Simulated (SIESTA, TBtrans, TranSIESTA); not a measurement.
# Green-function transport: Pb chain with one bond drawn out by 0.5 Å, part 4 of 4

Wanted: T(E) and the current-voltage curve of Pb chain with one bond drawn out by 0.5 Å. The current runs along the third cell vector; the first and last atoms are layers of the leads.

SIESTA 5.4.2, TranSIESTA 5.4.2 and TBtrans 5.4.2; PBEsol, numerical atomic orbitals (DZP), PseudoDojo norm-conserving files converted to PSML; Green functions with half-infinite leads (the session's first sound run).

So far, transmission at the Fermi level: step 4 (transmission at zero bias, case first run) 2.61; step 6 (bias 0.25 V) 2.59; step 8 (bias 0.5 V) 2.52; step 10 (bias 0.75 V) 2.10; step 11 (bias 1 V) 1.65.

## 12. Transmission and current under bias, bias 1.25 V

Level of this step: PBEsol, numerical atomic orbitals (DZP), PseudoDojo norm-conserving files converted to PSML; open system by non-equilibrium Green functions (TBtrans).

The self-consistent run for this step, of the same form as before, is left out; it ended after 17 cycles with 0.10 electron out of balance. Its potential overshoots the leads' levels.

Input file TBT.fdf:

```
TS.Voltage 1.25 eV
%block TBT.k
  1 0 0 0.0
  0 1 0 0.0
  0 0 1 0.0
%endblock TBT.k
%block TBT.Contour.line
  from -2.0125 eV to 2.0125 eV
  delta 0.025 eV
  method mid-rule
%endblock TBT.Contour.line
TBT.T.Bulk true
TBT.DOS.Gf true
TBT.T.Eig 3
TBT.Elecs.Eta 0.0001 eV
TBT.DOS.A true
TBT.Current.Orb true
%include DEV.fdf
```

Started as:

```
$ OMP_NUM_THREADS=1 mpirun -n 2 tbtrans TBT.fdf > main.tbt1.25.out
```

Output:

```text
[set-up: chosen lines alone; mixer, timer, moment and ruler lines and repeats of a warning are left out throughout]
                           *  WELCOME TO TBtrans  *
reinit: Reading from file TBT.fdf
reinit: System Label: DEV
tbt: Number of transport k-points = 1
tbt: Electronic temperature (reference)             =  300.0000 K
tbt: Voltage                                        =    1.2500 Volts
tbt:           >> Electrodes <<
tbt: >> Left
tbt:   Chemical shift                               =    0.625000 eV
tbt:   Electronic temperature                       =  300.000000 K
[...]
tbt:   Chemical shift                               =   -0.625000 eV
tbt:   Electronic temperature                       =  300.000000 K
tbt:   Electrode self-energy imaginary Eta          =  0.1000E-03 eV
ts:              >> TBtrans contour <<
 Left principal cell is perfect!
 Right principal cell is perfect!
Region (4): [A]-device
  [ 4 -- 7 ]
  [ 1 -- 3 ]
  [ 4 -- 5 ]
  [ 8 -- 10 ]
  [ 6 -- 7 ]
Region (3): [TRI] device region
tbt: [memory] sum of electrode and sparse: 717.188 kB
tbt: Estimated file size of DEV.TBT.nc: 2.699 MB
[...]
Currents (ensure entire Fermi function window):
Left -> Right, V [V] / I [A]:  1.25000     V / 0.690575E-04 A
Left -> Right, V [V] / P [W]:  1.25000     V / -.336444E-04 W
```

It took 2.3 s on 2 MPI ranks of Arm Neoverse V1, shared host; peak memory 0.2 GiB.

One spin; bias 1.25 V; set to 0 where a lead has no channel. The transmission by energy, zero at the mean Fermi level:

energy (eV), transmission and a bar:
```
   -2.000       0.00 
   -1.900       0.00 
   -1.800       0.94 ##########
   -1.700       0.95 ###########
   -1.600       0.94 ##########
   -1.500       0.93 ##########
   -1.400       0.92 ##########
   -1.300       0.91 ##########
   -1.200       0.90 ##########
   -1.100       0.90 ##########
   -1.000       0.89 ##########
   -0.900       0.89 ##########
   -0.800       0.89 ##########
   -0.700       0.89 ##########
   -0.600       0.88 ##########
   -0.500       0.88 ##########
   -0.400       0.88 ##########
   -0.300       0.88 ##########
   -0.200       0.88 ##########
   -0.100       0.88 ##########
    0.000       1.31 ###############
    0.100       1.54 #################
    0.200       1.73 ###################
    0.300       1.92 #####################
    0.400       2.10 #######################
    0.500       2.29 #########################
    0.600       2.46 ###########################
    0.700       2.59 #############################
    0.800       2.67 ##############################
    0.900       2.69 ##############################
    1.000       2.66 ##############################
    1.100       2.60 #############################
    1.200       2.51 ############################
    1.300       2.41 ###########################
    1.400       2.32 ##########################
    1.500       2.23 #########################
    1.600       2.15 ########################
    1.700       2.07 #######################
    1.800       2.00 ######################
    1.900       1.92 #####################
    2.000       1.84 ####################
```

The current is 138 μA for both spins, so I/V is 1.43 G0. TBtrans prints one spin, half of that. It rests on the potential of the step before, which overshoots the leads' levels, so it shares that doubt. By hand: Landauer's sum over the window from -0.625 to 0.625 eV: T at five even points is 0.885, 0.884, 1.31, 1.94, 2.49, Simpson's rule gives a mean of 1.44, and I ≈ 77.48 µS × 1.44 × 1.25 V = 140 μA, with sharp Fermi edges.

## 13. Self-consistent junction under bias, bias 1.5 V

This step: PBEsol, numerical atomic orbitals (DZP), PseudoDojo norm-conserving files converted to PSML; open system by non-equilibrium Green functions (TranSIESTA 5.4.2).

The bias moves on to 1.5 V from the last converged density.

Input file DEV.fdf:

```
SystemLabel DEV
NumberOfAtoms 10
NumberOfSpecies 1
%block ChemicalSpeciesLabel
  1 82 Pb
%endblock ChemicalSpeciesLabel
LatticeConstant 1.0 Ang
%block LatticeVectors
  9.000000 0.000000 0.000000
  0.000000 9.000000 0.000000
  0.000000 0.000000 29.500000
%endblock LatticeVectors
AtomicCoordinatesFormat Ang
%block AtomicCoordinatesAndAtomicSpecies
  4.500000 4.500000 1.450000 1
  4.500000 4.500000 4.350000 1
  4.500000 4.500000 7.250000 1
  4.500000 4.500000 10.150000 1
  4.500000 4.500000 13.050000 1
  4.500000 4.500000 16.450000 1
  4.500000 4.500000 19.350000 1
  4.500000 4.500000 22.250000 1
  4.500000 4.500000 25.150000 1
  4.500000 4.500000 28.050000 1
%endblock AtomicCoordinatesAndAtomicSpecies
XC.Functional GGA
XC.Authors PBEsol
PAO.BasisSize DZP
PAO.EnergyShift 0.01 Ry
PAO.SplitNorm 0.15
Mesh.Cutoff 250 Ry
ElectronicTemperature 300 K
Spin non-polarized
MaxSCFIterations 120
SCF.MustConverge true
SCF.DM.Tolerance 0.002
SCF.H.Tolerance 0.03 eV
TS.SCF.DM.Tolerance 0.0001
TS.SCF.H.Tolerance 3.675e-04 Ry
SCF.Mixer.Method Pulay
SCF.Mixer.Weight 0.1
SCF.Mixer.History 4
WriteMullikenPop 1
%block kgrid.MonkhorstPack
  1 0 0 0.0
  0 1 0 0.0
  0 0 6 0.0
%endblock kgrid.MonkhorstPack
%block TS.Elecs
  Left
  Right
%endblock TS.Elecs
%block TS.Elec.Left
  HS ELEC.TSHS
  DM-init bulk
  chemical-potential Left
  semi-inf-direction -A3
  electrode-position 1
  bulk true
  Eta 0.0001 eV
  Out-of-core true
  tbt.Out-of-core false
%endblock TS.Elec.Left
%block TS.Elec.Right
  HS ELEC.TSHS
  DM-init bulk
  chemical-potential Right
  semi-inf-direction +A3
  electrode-position end -1
  bulk true
  Eta 0.0001 eV
  Out-of-core true
  tbt.Out-of-core false
%endblock TS.Elec.Right
%block TS.ChemPots
  Left
  Right
%endblock TS.ChemPots
%block TS.ChemPot.Left
  mu V/2
  contour.eq
    begin
      C-Left
      T-Left
    end
%endblock TS.ChemPot.Left
%block TS.Contour.C-Left
  part circle
  from -40.0 eV + V/2 to -10 kT + V/2
  points 25
  method g-legendre
%endblock TS.Contour.C-Left
%block TS.Contour.T-Left
  part tail
  from prev to inf
  points 10
  method g-fermi
%endblock TS.Contour.T-Left
%block TS.ChemPot.Right
  mu -V/2
  contour.eq
    begin
      C-Right
      T-Right
    end
%endblock TS.ChemPot.Right
%block TS.Contour.C-Right
  part circle
  from -40.0 eV - V/2 to -10 kT - V/2
  points 25
  method g-legendre
%endblock TS.Contour.C-Right
%block TS.Contour.T-Right
  part tail
  from prev to inf
  points 10
  method g-fermi
%endblock TS.Contour.T-Right
TS.Elecs.Neglect.Principal true
TS.Contours.Eq.Pole 2.5 eV
%block TS.Contours.nEq
  neq
%endblock TS.Contours.nEq
%block TS.Contour.nEq.neq
  part line
  from -|V|/2 - 5 kT to |V|/2 + 5 kT
  delta 0.02 eV
  method mid-rule
%endblock TS.Contour.nEq.neq
SaveElectrostaticPotential true
DM.UseSaveDM true
SolutionMethod transiesta
TS.Voltage 1.5 eV
TS.SCF.dQ.Converge false
TS.Contours.nEq.Eta 0.005 eV
```

Started as:

```
$ OMP_NUM_THREADS=1 mpirun -n 2 siesta DEV.fdf > main.scf1.5.out
```

Output:

```text
[...]
initatomlists: Number of atoms, orbitals, and projectors:     10   180   180
siesta: k-grid: Number of k-points = 4
ts: Voltage                                         =    1.5000 Volts
Attempting to read DM, EDM from TSDE file... Succeeded...
InitMesh: MESH = 90 x 90 x 288 = 2332800
[...]
iscf     Eharris(eV)        E_KS(eV)     FreeEng(eV)     dDmax    Ef(eV) dHmax(eV)
[...]
ts-scf:   14   -22382.554611   -22382.550829   -22382.550829  0.000677 -3.914041  0.014104
ts-q:    55.140    41.099     0.755    41.099     0.884 -0.122E+00
[...]
ts-q:    55.140    41.099     0.755    41.099     0.884 -0.122E+00
ts-scf:   17   -22382.545873   -22382.544678   -22382.544678  0.000062 -3.914041  0.002763
[...]
SCF Convergence by DM+H criterion
max |DM_out - DM_in|         :     0.0000623051
max |H_out - H_in|      (eV) :     0.0027628052
     Q(TS) - Q(dev)          :    -0.1220875514
SCF cycle converged after 17 iterations
Total charge                  [Q]  :    139.87791
Excess charge                [dQ]  : -1.22088E-01
siesta:         Total =  -19092.787029
siesta:         Fermi =      -3.914041
dhscf: Vacuum level (max, mean) =    0.748880   -0.287613 eV
Job completed
```

Run time: 32 s. Hardware: 2 MPI ranks; peak memory 0.7 GiB.

Electrostatic, mean over the points within 1.5 Å of the atoms' projections. Table of potential energy less that at 0 V, bias 1.5 V by z:

| z (Å) | potential energy less that at 0 V, bias 1.5 V (eV) |
| --- | --- |
| 0 | 0.751 |
| 1 | 0.700 |
| 2 | 0.641 |
| 3 | 0.578 |
| 4 | 0.514 |
| 5 | 0.464 |
| 6 | 0.464 |
| 7 | 0.602 |
| 8 | 0.578 |
| 9 | -0.234 |
| 10 | -1.09 |
| 11 | -0.924 |
| 12 | -0.317 |
| 13 | -0.0394 |
| 14 | -0.00480 |
| 15 | -0.352 |
| 16 | -0.651 |
| 17 | -0.685 |
| 18 | -0.605 |
| 19 | -0.585 |
| 20 | -0.627 |
| 21 | -0.726 |
| 22 | -0.761 |
| 23 | -0.696 |
| 24 | -0.653 |
| 25 | -0.640 |
| 26 | -0.646 |
| 27 | -0.664 |
| 28 | -0.693 |
| 29 | -0.731 |

The open region is not held to a fixed charge; it ends 0.12 electron under neutrality, which is much: levels can be shifted. The potential overshoots the leads' levels inside the junction.

## 14. Transmission and current under bias, bias 1.5 V

This step: PBEsol, numerical atomic orbitals (DZP), PseudoDojo norm-conserving files converted to PSML; open system by non-equilibrium Green functions (TBtrans 5.4.2).

TBT.fdf: that of step 12 with these lines changed.

```diff
@@ -1,2 +1,2 @@
-TS.Voltage 1.25 eV
+TS.Voltage 1.5 eV
 %block TBT.k
```

Started as:

```
$ OMP_NUM_THREADS=1 mpirun -n 2 tbtrans TBT.fdf > main.tbt1.5.out
```

Output:

```text
[set-up: chosen lines alone; mixer, timer, moment and ruler lines and repeats of a warning are left out throughout]
                           *  WELCOME TO TBtrans  *
reinit: Reading from file TBT.fdf
reinit: System Label: DEV
tbt: Number of transport k-points = 1
tbt: Electronic temperature (reference)             =  300.0000 K
tbt: Voltage                                        =    1.5000 Volts
tbt:           >> Electrodes <<
tbt: >> Left
tbt:   Chemical shift                               =    0.750000 eV
tbt:   Electronic temperature                       =  300.000000 K
[...]
tbt:   Chemical shift                               =   -0.750000 eV
tbt:   Electronic temperature                       =  300.000000 K
tbt:   Electrode self-energy imaginary Eta          =  0.1000E-03 eV
ts:              >> TBtrans contour <<
 Left principal cell is perfect!
 Right principal cell is perfect!
Region (4): [A]-device
  [ 4 -- 7 ]
  [ 1 -- 3 ]
  [ 4 -- 5 ]
  [ 8 -- 10 ]
  [ 6 -- 7 ]
Region (3): [TRI] device region
tbt: [memory] sum of electrode and sparse: 717.188 kB
tbt: Estimated file size of DEV.TBT.nc: 2.699 MB
[...]
Currents (ensure entire Fermi function window):
Left -> Right, V [V] / I [A]:  1.50000     V / 0.825670E-04 A
Left -> Right, V [V] / P [W]:  1.50000     V / -.460731E-04 W
```

It took 2.3 s on 2 MPI ranks; peak memory 0.2 GiB.

One spin; bias 1.5 V; set to 0 where a lead has no channel. The transmission by energy, zero at the mean Fermi level:

| energy (eV) | transmission |
| --- | --- |
| -2.000 | 0 |
| -1.800 | 0 |
| -1.600 | 0.871 |
| -1.400 | 0.880 |
| -1.200 | 0.872 |
| -1.000 | 0.867 |
| -0.800 | 0.864 |
| -0.600 | 0.863 |
| -0.400 | 0.864 |
| -0.200 | 0.866 |
| 0.000 | 0.869 |
| 0.200 | 1.57 |
| 0.400 | 2.12 |
| 0.600 | 2.59 |
| 0.800 | 2.77 |
| 1.000 | 2.64 |
| 1.200 | 2.40 |
| 1.400 | 2.18 |
| 1.600 | 2.01 |
| 1.800 | 1.87 |
| 2.000 | 1.67 |

The current is 165 μA for both spins, so I/V is 1.42 G0. TBtrans prints one spin, half of that. It rests on the potential of the step before, which overshoots the leads' levels, so it shares that doubt.

## 15. The series together

The series side by side:

| bias (V) | current (A, both spins) |
| --- | --- |
| 0.25 | 5.01e-5 |
| 0.5 | 9.74e-5 |
| 0.75 | 1.15e-4 |
| 1 | 1.18e-4 |
| 1.25 | 1.38e-4 |
| 1.5 | 1.65e-4 |

The runs together. Transmission against energy, zero at the mean Fermi level:

| energy (eV) | 0.25 | 0.5 | 0.75 | 1 | 1.25 | 1.5 |
| --- | --- | --- | --- | --- | --- | --- |
| -2.0000 | 0.826 | 0.845 | 0.927 | 0.761 | 0 | 0 |
| -1.7500 | 0.868 | 0.885 | 0.936 | 0.979 | 0.954 | 0.542 |
| -1.5000 | 0.890 | 0.901 | 0.926 | 0.941 | 0.929 | 0.882 |
| -1.2500 | 0.904 | 0.910 | 0.920 | 0.920 | 0.905 | 0.874 |
| -1.0000 | 0.913 | 0.917 | 0.917 | 0.909 | 0.892 | 0.867 |
| -0.7500 | 0.920 | 0.922 | 0.917 | 0.903 | 0.886 | 0.864 |
| -0.5000 | 2.20 | 0.926 | 0.918 | 0.903 | 0.884 | 0.863 |
| -0.4250 | 2.40 | 2.92 | 0.922 | 0.902 | 0.884 | 0.864 |
| -0.2500 | 2.57 | 2.60 | 1.95 | 0.901 | 0.884 | 0.865 |
| -0.1000 | 2.60 | 2.55 | 2.08 | 1.48 | 0.885 | 0.867 |
| 0.0000 | 2.59 | 2.52 | 2.10 | 1.65 | 1.31 | 0.869 |
| 0.2500 | 2.51 | 2.43 | 2.15 | 1.94 | 1.82 | 1.71 |
| 0.5000 | 2.42 | 2.37 | 2.25 | 2.23 | 2.29 | 2.37 |
| 0.7500 | 2.35 | 2.33 | 2.36 | 2.49 | 2.64 | 2.76 |
| 1.0000 | 2.30 | 2.31 | 2.43 | 2.59 | 2.66 | 2.64 |
| 1.1000 | 2.28 | 2.30 | 2.44 | 2.58 | 2.60 | 2.52 |
| 1.2500 | 2.26 | 2.29 | 2.43 | 2.51 | 2.46 | 2.34 |
| 1.5000 | 2.24 | 2.27 | 2.37 | 2.35 | 2.23 | 2.09 |
| 1.7500 | 2.23 | 2.26 | 2.29 | 2.18 | 2.04 | 1.91 |
| 2.0000 | 2.22 | 2.24 | 2.20 | 2.01 | 1.84 | 1.67 |

## 16. The I-V curve, case first run

This step: PBEsol, numerical atomic orbitals (DZP), PseudoDojo norm-conserving files converted to PSML; open system by non-equilibrium Green functions (SIESTA post-processed).

The currents of all voltages are gathered, beside the estimate that a fixed zero-bias T(E) would give.

The current through one cell, both spins by bias:

| bias (V) | self-consistent (μA) | from the zero-bias transmission (μA) |
| --- | --- | --- |
| 0.000 | 0 | 0 |
| 0.250 | 50.1 | 50.4 |
| 0.500 | 97.4 | 100 |
| 0.750 | 115 | 149 |
| 1.000 | 118 | 194 |
| 1.250 | 138 | 233 |
| 1.500 | 165 | 267 |

## 17. The junction at zero bias: temperature = 1000

This step: PBEsol, numerical atomic orbitals (DZP), PseudoDojo norm-conserving files converted to PSML; open system by non-equilibrium Green functions (TranSIESTA 5.4.2).

Changed here: temperature 1000 K. The electronic temperature smooths the filling and the contour's poles. The electrode was run again at this level first.

DEV.fdf: that of step 13 with these lines changed.

```diff
@@ -31,5 +31,5 @@
 Mesh.Cutoff 250 Ry
-ElectronicTemperature 300 K
+ElectronicTemperature 1000 K
 Spin non-polarized
-MaxSCFIterations 120
+MaxSCFIterations 200
 SCF.MustConverge true
@@ -38,6 +38,6 @@
 TS.SCF.DM.Tolerance 0.0001
-TS.SCF.H.Tolerance 3.675e-04 Ry
+TS.SCF.H.Tolerance 2.205e-04 Ry
 SCF.Mixer.Method Pulay
 SCF.Mixer.Weight 0.1
-SCF.Mixer.History 4
+SCF.Mixer.History 10
 WriteMullikenPop 1
@@ -132,3 +132,3 @@
 SolutionMethod transiesta
-TS.Voltage 1.5 eV
+TS.Voltage 0 eV
 TS.SCF.dQ.Converge false
```

Started as:

```
$ OMP_NUM_THREADS=1 mpirun -n 2 siesta DEV.fdf > main.v0.scf0.out
```

Output:

```text
[...]
initatomlists: Number of atoms, orbitals, and projectors:     10   180   180
siesta: k-grid: Number of k-points = 4
ts: Voltage                                         =    0.0000 Volts
Attempting to read DM, EDM from TSDE file... Failed...
Attempting to read DM from file... Failed...
InitMesh: MESH = 90 x 90 x 288 = 2332800
[...]
iscf     Eharris(eV)        E_KS(eV)     FreeEng(eV)     dDmax    Ef(eV) dHmax(eV)
[...]
ts-scf:    9   -22384.062687   -22383.972345   -22383.972345  0.001704 -3.907979  0.054981
[...]
ts-q:    55.080    41.101     0.908    41.101     0.908 -0.356E-02
ts-scf:   12   -22383.906005   -22383.901708   -22383.901708  0.000086 -3.907979  0.000495
[...]
SCF Convergence by DM+H criterion
max |DM_out - DM_in|         :     0.0000859607
max |H_out - H_in|      (eV) :     0.0004951283
     Q(TS) - Q(dev)          :    -0.0035587133
SCF cycle converged after 12 iterations
Total charge                  [Q]  :    139.99644
Excess charge                [dQ]  : -3.55871E-03
siesta:         Total =  -19094.011194
siesta:         Fermi =      -3.907979
dhscf: Vacuum level (max, mean) =    0.006248   -0.029070 eV
Job completed
```

Wall time 36 s (2 MPI ranks); peak memory 0.69 GiB.

This step gave:

* excess charge of the open region: -0.00356 e

The open region is not held to a fixed charge; it ends 0.0036 electron under neutrality, which is small.

## 18. Transmission at zero bias: temperature = 1000

This step: PBEsol, numerical atomic orbitals (DZP), PseudoDojo norm-conserving files converted to PSML; open system by non-equilibrium Green functions (TBtrans 5.4.2).

TBT.fdf: that of step 14 with these lines changed.

```diff
@@ -1,2 +1,2 @@
-TS.Voltage 1.5 eV
+TS.Voltage 0 eV
 %block TBT.k
```

Started as:

```
$ OMP_NUM_THREADS=1 mpirun -n 2 tbtrans TBT.fdf > main.v0.tbt0.out
```

Output:

```text
[set-up: chosen lines alone; mixer, timer, moment and ruler lines and repeats of a warning are left out throughout]
                           *  WELCOME TO TBtrans  *
reinit: Reading from file TBT.fdf
reinit: System Label: DEV
tbt: Number of transport k-points = 1
tbt: Electronic temperature (reference)             = 1000.0000 K
tbt: No applied bias
tbt:           >> Electrodes <<
tbt: >> Left
tbt:   Chemical shift                               =    0.000000 eV
tbt:   Electronic temperature                       = 1000.000000 K
[...]
tbt:   Chemical shift                               =    0.000000 eV
tbt:   Electronic temperature                       = 1000.000000 K
tbt:   Electrode self-energy imaginary Eta          =  0.1000E-03 eV
ts:              >> TBtrans contour <<
 Left principal cell is perfect!
 Right principal cell is perfect!
Region (4): [A]-device
  [ 4 -- 7 ]
  [ 1 -- 3 ]
  [ 4 -- 5 ]
  [ 8 -- 10 ]
  [ 6 -- 7 ]
Region (3): [TRI] device region
tbt: [memory] sum of electrode and sparse: 717.188 kB
tbt: Estimated file size of DEV.TBT.nc: 2.699 MB
[...]
Currents (ensure entire Fermi function window):
Left -> Right, V [V] / I [A]:  0.00000     V /  0.00000     A
Left -> Right, V [V] / P [W]:  0.00000     V /  0.00000     W
```

Wall time 2.5 s (2 MPI ranks); peak memory 0.2 GiB.

Numbers from this step:

```
transmission at the Fermi level : 2.589
conductance                     : 2.565 G₀
thermopower                     : -0.4900 μV/K
```

One spin. The transmission by energy, zero at the Fermi level:

| energy (eV) | transmission |
| --- | --- |
| -2.000 | 0.822 |
| -1.900 | 0.842 |
| -1.800 | 0.858 |
| -1.700 | 0.870 |
| -1.600 | 0.879 |
| -1.500 | 0.887 |
| -1.400 | 0.894 |
| -1.300 | 0.899 |
| -1.200 | 0.904 |
| -1.100 | 0.908 |
| -1.000 | 0.912 |
| -0.900 | 0.915 |
| -0.800 | 0.918 |
| -0.700 | 0.921 |
| -0.600 | 1.54 |
| -0.500 | 2.06 |
| -0.400 | 2.36 |
| -0.300 | 2.50 |
| -0.200 | 2.57 |
| -0.100 | 2.59 |
| -0.075 | 2.59 |
| 0.000 | 2.59 |
| 0.100 | 2.57 |
| 0.200 | 2.54 |
| 0.300 | 2.51 |
| 0.400 | 2.47 |
| 0.500 | 2.44 |
| 0.600 | 2.40 |
| 0.700 | 2.37 |
| 0.800 | 2.34 |
| 0.900 | 2.32 |
| 1.000 | 2.30 |
| 1.100 | 2.28 |
| 1.200 | 2.27 |
| 1.300 | 2.26 |
| 1.400 | 2.25 |
| 1.500 | 2.25 |
| 1.600 | 2.24 |
| 1.700 | 2.24 |
| 1.800 | 2.23 |
| 1.900 | 2.23 |
| 2.000 | 2.22 |

The conductance is 2.57 G0, 1.6 % under that of the case first run. The largest eigenchannels at the Fermi level pass 0.93, 0.83 and 0.83.

## 19. Current against voltage, case temperature 1000 K

This step: PBEsol, numerical atomic orbitals (DZP), PseudoDojo norm-conserving files converted to PSML; open system by non-equilibrium Green functions (SIESTA post-processed).

Table of current through one cell, both spins by bias:

| bias (V) | self-consistent (μA) | from the zero-bias transmission (μA) |
| --- | --- | --- |
| 0.000 | 0 | 0 |
| 0.250 | 49.3 | 49.6 |
| 0.500 | 94.6 | 98.5 |

## 20. Outcome

- conductance, first run: 2.61 G₀
- conductance, temperature 1000 K: 2.57 G₀
- current at 1.5 V, first run: 165 μA
- current at 0.5 V, temperature 1000 K: 94.6 μA

In words: The junction conducts 2.61 G0 at zero bias and carries 165 μA at 1.5 V. In the case first run the junction passes 87 % of what the lead's channels allow, close to ballistic. At 1.5 V the self-consistent current is 0.62 times what the zero-bias transmission gives. Under bias the potential overshoots the leads' levels inside the junction. The geometry stands as built, unrelaxed. The open region's charge is off by over 0.1 electron in 1 of the runs shown, so levels there can be shifted. The leads are evenly spaced chains of single atoms, an idealisation: real ones can dimerise or buckle, and some carry moments. Spin-orbit coupling is left out. Of the session's 24 records, 7 are not shown: repeated electrode runs and relaxations, cycles of the same form as earlier ones, some side tests of settings, or summaries that rest on unsound runs.

[Logs are printed without paths, hosts, clocks, repeated set-up lines and the standing remarks that a program may print on its own settings, such as how far it seeks lower states.]

[Hosts, paths, dates, database ids (printed as entryN), source tags and the programs' standing remarks are cut or masked in the printed files.]

[The hand estimate by Mott's formula is printed only where it lies within 25 % of the full integral.]
